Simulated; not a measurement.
Records of electronic-structure calculations.

**Stack of 1T-CaBr2 under 1T-PbCl2, shifted by a third of the diagonal in a perpendicular field**

The cell holds 6 atoms: 2 Br, 1 Ca, 2 Cl and 1 Pb. Its edges and angles: a = 4.283 Å, b = 4.283 Å, c = 27.064 Å, α = 90.0°, β = 90.0°, γ = 120.0°. Regions: layer 1: 1T-CaBr2, 3 atoms (2 Br and 1 Ca); layer 2: 1T-PbCl2, 3 atoms (2 Cl and 1 Pb). Vacuum lies along c.

```xyz
6
Lattice="4.2831 0.0000 0.0000 -2.1416 3.7093 0.0000 0.0000 0.0000 27.0640" Properties=species:S:1:pos:R:3
Br    2.1416    1.2364    9.0000
Ca    0.0000    0.0000   10.5458
Br    0.0000    2.4729   12.0769
Cl    0.0000    0.0000   14.9850
Pb    0.0000    2.4729   16.5172
Cl    2.1416    1.2364   18.0640
```

| Property | Result |
| --- | --- |
| method | plane-wave DFT, PBE-D3(BJ), built-in PAW (and 1 further level or step) |
| program | unnamed code |
| settings of one run | cutoff 420 eV, 12×12×1 k-mesh, smearing width 0.02585 eV, 2 layers, stack of 1T-CaBr2 under 1T-PbCl2, shifted by a third of the diagonal, PAW set soft 2 |
| cost | 4 runs, 19 min in all on 2 threads of Intel Xeon at 2.50GHz (Skylake/Cascade Lake), shared host (the runs of this entry) |
| notes | The program’s warnings: xc potential rough in thin density. Semilocal functionals give gaps that are too small, and excitons are not included. Spin-orbit coupling is left out, which matters for the bands of elements this heavy. |
| gap without field | 3.12 eV |
| ionisation energy, upper face | 7.33 eV |
| electron affinity, upper face | 4.20 eV |
| step between the vacuum levels | 0.0403 eV |
| equivalent conductor thickness, atoms held | 8.22 Å |

The induced dipole equals that of a perfect conductor 8.22 Å thick, while the outer atoms lie 9.06 Å apart; an out-of-plane ε follows only once a thickness t is chosen, by 1 − 1/ε = 8.22 Å / t. The two faces differ: the vacuum level above lies 0.04 eV higher than the one below.

## Stack of 1T-CdCl2 under 1T-ZrSSe, shifted by a third of the diagonal in a perpendicular field

The cell holds 6 atoms: 2 Cl, 1 Cd, 1 Se, 1 Zr and 1 S. Cell: a = 3.749 Å, b = 3.749 Å, c = 27.086 Å, α = 90.0°, β = 90.0°, γ = 120.0°. Regions: layer 1: 1T-CdCl2, 3 atoms (2 Cl and 1 Cd); layer 2: 1T-ZrSSe, 3 atoms (1 Se, 1 Zr and 1 S). Vacuum lies along c.

- method: plane-wave DFT, PBE-D3(BJ), built-in PAW (and 1 further level or step)
- program: unnamed code
- settings of one run: cutoff 420 eV, 12×12×1 k-mesh, smearing width 0.02585 eV, 2 layers, stack of 1T-CdCl2 under 1T-ZrSSe, shifted by a third of the diagonal, PAW set soft 2
- cost: 4 runs, 15 min in all on 2 threads of Intel Xeon at 2.50GHz (Skylake/Cascade Lake), shared host (the runs of this entry)
- notes: The program’s warnings: xc potential rough in thin density. Semilocal functionals give gaps that are too small, and excitons are not included. Spin-orbit coupling is left out, which matters for the bands of elements this heavy.
- gap without field: 0.797 eV
- ionisation energy, upper face: 5.88 eV
- electron affinity, upper face: 5.09 eV
- step between the vacuum levels: -0.0409 eV
- equivalent conductor thickness, atoms held: 9.05 Å

The induced dipole equals that of a perfect conductor 9.05 Å thick, while the outer atoms lie 9.09 Å apart; an out-of-plane ε follows only once a thickness t is chosen, by 1 − 1/ε = 9.05 Å / t. The two faces differ: the vacuum level above lies 0.04 eV lower than the one below.

[Logs are printed without paths, hosts, clocks, repeated set-up lines and the standing remarks that a program may print on its own settings, such as how far it seeks lower states.]

[Hosts, paths, dates, database ids (printed as entryN), source tags and the programs' standing remarks are cut or masked in the printed files.]

[Maps of the electrostatic potential energy from the program leave out the sawtooth potential of an applied field or a dipole correction, so their vacuum need not be flat; planar profiles and work functions include it.]
